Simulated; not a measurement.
# CsBiSe3 (model cell, started as cubic perovskite with Bi in the octahedra), mode at q = (0, -0.5, -0.5) of 58.6i cm⁻¹, pattern of space group no. 10: energy from the parent against largest atomic shift, fitted and tested on a withheld row

System: CsBiSe3 (model cell, started as cubic perovskite with Bi in the octahedra), mode at q = (0, -0.5, -0.5) of 58.6i cm⁻¹, pattern of space group no. 10, 2 Cs, 2 Bi and 6 Se in the cell. Cell as run: a = 5.646, b = 7.984, c = 7.984 Å, angles 90.0, 90.0, 90.0°, 10 atoms. From the study “CsBiSe3 (model cell, started as cubic perovskite with Bi in the octahedra): a soft mode frozen in”.

Method: DFT PBE, scalar-relativistic, plane waves, PAW; PAW set soft_1. Settings shared by all rows: cutoff 420 eV, Methfessel-Paxton occupations, smearing width 0.2 eV. Each path keeps the symmetry of its pattern, so a lower phase may lie along a pattern not tried. Spin-orbit coupling is left out, which can matter for the heavy elements here. The starting cell was built on a prototype and not taken from a measurement, so the phase need not exist.

Results; the value marked ? is withheld:

```
largest atomic shift (Å)  energy from the parent (meV/atom)
                       0                               0.00
                    0.04                              -0.17
                    0.08                                  ?
                    0.14                              -2.02
                    0.22                              -4.67
                    0.32                              -8.44
                    0.45                             -12.05
                     0.6                             -12.50
```

Q: Choose a law, fit it, and give the withheld energy from the parent (largest atomic shift = 0.08 Å).

**Law.** Measured from the parent, where it is zero, the energy is expanded in even powers of the amplitude, as for a mode whose two signs are alike. In symbols, E = c2 u² + c4 u⁴ + c6 u⁶, with energy from the parent in meV/atom.

**Fit.** Least squares on 6 rows gives c2 = -110.883, c4 = 307.438 and c6 = -266.317.

```
largest atomic shift (Å)  computed      fit  computed − fit
                    0.04     -0.17   -0.177           0.007
                    0.14     -2.02   -2.057           0.037
                    0.22     -4.67   -4.677           0.007
                    0.32     -8.44   -8.417          -0.023
                    0.45    -12.05  -12.058           0.008
                     0.6    -12.50  -12.499          -0.001
```

The quadratic term is negative, so the parent is unstable along this mode; the fit's minimum lies at u = 0.537 Å, 12.8 meV/atom down.

**Prediction.** At largest atomic shift = 0.08 Å the law predicts -0.697 meV/atom. The computed value is -0.67 meV/atom, 0.027 above the prediction. The row lies between fitted rows, so this is an interpolation. The miss is 1.5 times the rms residual of the fit, 0.019.

Wall times in the study that this comes from, which may hold more runs than are used here (PBE, CsBiSe3, cutoff 420 eV), all on 4 threads of Arm Neoverse V1, shared host:

| run | atoms | k-mesh | q-mesh | runs | wall time |
| --- | --- | --- | --- | --- | --- |
| SCF | 5 | 4×4×4 | – | 1 | 1.5 s |
| cell relaxation | 5 | 8×8×8 | – | 1 | 25 s |
| cell relaxation | 5 | 6×6×6 | – | 3 | 8.6 to 12 s each |
| DFPT phonons | 5 | 6×6×6 | – | 1 | 75 s |
| DFPT phonons | 5 | 6×6×6 | 2×2×2 | 1 | 6.1 min |
| SCF | 10 | 6×6×6 | – | 25 | 20 to 77 s each |
| cell relaxation | 10 | 6×6×6 | – | 2 | 9.5 to 12 min each |
| cell relaxation | 10 | 6×8×4 | – | 1 | 3.4 min |
| DFPT phonons | 10 | 6×8×4 | – | 1 | 24 min |
| cell relaxation | 10 | 4×4×8 | – | 1 | 2.6 min |
| DFPT phonons | 10 | 4×4×8 | – | 1 | 20 min |

[Logs are printed without paths, hosts, clocks, repeated set-up lines and the standing remarks that a program may print on its own settings, such as how far it seeks lower states.]

[Hosts, paths, dates, database ids (printed as entryN), source tags and the programs' standing remarks are cut or masked in the printed files.]
